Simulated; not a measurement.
## CsSnBr3 (model cell, started as cubic perovskite with Sn in the octahedra), mode at q = (0, -0.5, -0.5) of 28.8i cm⁻¹, pattern of space group no. 127: energy from the parent against largest atomic shift, fitted and tested on a withheld row

System: CsSnBr3 (model cell, started as cubic perovskite with Sn in the octahedra), mode at q = (0, -0.5, -0.5) of 28.8i cm⁻¹, pattern of space group no. 127, 2 Cs, 2 Sn and 6 Br in the cell. Cell as run: a = 5.665, b = 8.011, c = 8.011 Å, angles 90.0, 90.0, 90.0°, 10 atoms. From the study “What CsSnBr3 (model cell, started as cubic perovskite with Sn in the octahedra) distorts into”.

Method: DFT LDA, scalar-relativistic, plane waves, PAW; PAW set soft_1. Settings shared by all rows: cutoff 420 eV, 6×6×6 k-mesh, Methfessel-Paxton occupations, smearing width 0.2 eV. Of the 4 patterns followed to their end from this parent, this one reaches the lowest energy. Another end point lies within 1 meV/atom; how such a difference moves with mesh and cutoff was not tested. Each path keeps the symmetry of its pattern, so a lower phase may lie along a pattern not tried. An optical mode within 15 cm⁻¹ of zero is at the mercy of small errors in the force constants, and even its sign is uncertain. Spin-orbit coupling is left out, which can matter for the heavy elements here. The starting cell was built on a prototype and not taken from a measurement, so the phase need not exist.

Computed values, one withheld:

```csv
largest atomic shift (Å),energy from the parent (meV/atom)
0,0.000
0.04,-0.071
0.08,?
0.14,-0.845
0.22,-1.968
0.32,-3.706
0.45,-5.678
0.6,-5.557
```

What energy from the parent should the row at largest atomic shift = 0.08 Å hold? Fit a suitable law to the other rows.

**Law.** Measured from the parent, where it is zero, the energy is expanded in even powers of the amplitude, as for a mode whose two signs are alike. In symbols, E = c2 u² + c4 u⁴ + c6 u⁶, with energy from the parent in meV/atom.

**Fit.** Least squares on 6 rows gives c2 = -44.6743, c4 = 83.3615 and c6 = -5.95698.

```csv
largest atomic shift (Å),computed,fit,computed − fit
0.04,-0.071,-0.0713,0.0003
0.14,-0.845,-0.8436,-0.0014
0.22,-1.968,-1.9676,-0.0004
0.32,-3.706,-3.7069,0.0009
0.45,-5.678,-5.6777,-0.0003
0.6,-5.557,-5.5570,0.0000
```

The quadratic term is negative, so the parent is unstable along this mode; the fit's minimum lies at u = 0.525 Å, 6.11 meV/atom down.

**Prediction.** At largest atomic shift = 0.08 Å the law predicts -0.2825 meV/atom. The computed value is -0.283 meV/atom, within one unit of its last digit of the prediction. The row lies between fitted rows, so this is an interpolation. The miss is of the size of the rounding of the printed values.

Wall times in the study that this comes from, which may hold more runs than are used here (LDA, CsSnBr3, cutoff 420 eV), all on 4 threads of Intel Xeon Platinum 8488C (Sapphire Rapids), shared host:

| run | atoms | k-mesh | q-mesh | runs | wall time |
| --- | --- | --- | --- | --- | --- |
| SCF | 5 | 4×4×4 | – | 1 | 1.8 s |
| cell relaxation | 5 | 6×6×6 | – | 3 | 2.5 to 6.6 s each |
| DFPT phonons | 5 | 6×6×6 | – | 1 | 25 s |
| DFPT phonons | 5 | 6×6×6 | 2×2×2 | 1 | 2 min |
| SCF | 10 | 6×6×6 | – | 8 | 8.7 to 9.1 s each |

[Logs are printed without paths, hosts, clocks, repeated set-up lines and the standing remarks that a program may print on its own settings, such as how far it seeks lower states.]

[Hosts, paths, dates, database ids (printed as entryN), source tags and the programs' standing remarks are cut or masked in the printed files.]
